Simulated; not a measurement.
Entries from a set of simulations; values are calculated unless marked as measured.

### HfO2 (model cell, started as fluorite): phonons and vibrational spectra

The structure is cubic, space group Fm-3m (No. 225). Conventional cell: a = 5.002 Å, b = 5.002 Å, c = 5.002 Å, α = 90.00°, β = 90.00°, γ = 90.00°. Nearest to Hf lie 8 O at 2.17 Å. O has 4 Hf at 2.17 Å nearest. Farther neighbours and most contacts between anions are not listed.

```
Hf O
1.0
     0.00000    2.50088    2.50088
     2.50088    0.00000    2.50088
     2.50088    2.50088    0.00000
Hf O
1 2
Cartesian
  0.0000 0.0000 0.0000
  1.2504 1.2504 1.2504
  3.7513 3.7513 3.7513
```

```yaml
method: DFT LDA, scalar-relativistic, plane waves, PAW; PAW set soft_1
program: unnamed code
settings_of_one_run: cutoff 420 eV, 8×8×8 k-mesh, 4×4×4 q-mesh, fixed occupations, PAW set soft 1
cost: 2 runs, 74 s in all on 8 threads of Intel Xeon at 2.70GHz, shared host (the runs of this entry)
notes: The program’s warnings: phonon interpolation lacks quadrupole term and vibrations at or below zero. The program warns that the interpolation holds no quadrupole term, so branches close to Γ can be off in this crystal. Spin-orbit coupling is left out, which can matter for the heavy elements here. The PAW files were made for PBE and serve the other functionals too. The starting cell was built on a prototype and not taken from a measurement, so the phase need not exist. With the macroscopic field of the longitudinal modes the top of the zone-centre spectrum lies at 630 cm⁻¹, against 596 cm⁻¹ without it. These are harmonic frequencies at zero temperature: anharmonic shifts, linewidths and thermal expansion are left out.
space_group_within_0p01_a: Fm-3m
volume_per_atom: 10.4 Å³
gap_on_the_k_mesh: 3.66 eV
highest_optical_mode_at_the_zone_centre_no_lo_to_term: 596 cm⁻¹
top_of_the_zone_centre_spectrum_with_the_field: 630 cm⁻¹
lowest_optical_zone_centre_mode: 248 cm⁻¹
mean_high_frequency_dielectric_constant: 5.40
mean_static_dielectric_constant: 34.8
largest_born_charge_third_of_the_trace: 5.59 e
lowest_mode_on_the_q_mesh_acoustic_modes_at_gamma_apart: -218 cm⁻¹
highest_frequency_on_the_path_or_at_a_solved_wavevector: 707 cm⁻¹
imaginary_modes_on_the_4x4x4_q_mesh: yes
```

Modes are clearly imaginary (beyond 10i cm⁻¹) at 1 of the 8 irreducible wavevectors, most at q = (0, -0.5, -0.5) (217.8i cm⁻¹), so this structure is not a minimum of the energy. Without the field, the optical modes at Γ span 248 to 596 cm⁻¹.

[Logs are printed without paths, hosts, clocks, repeated set-up lines and the standing remarks that a program may print on its own settings, such as how far it seeks lower states.]

[Hosts, paths, dates, database ids (printed as entryN), source tags and the programs' standing remarks are cut or masked in the printed files.]
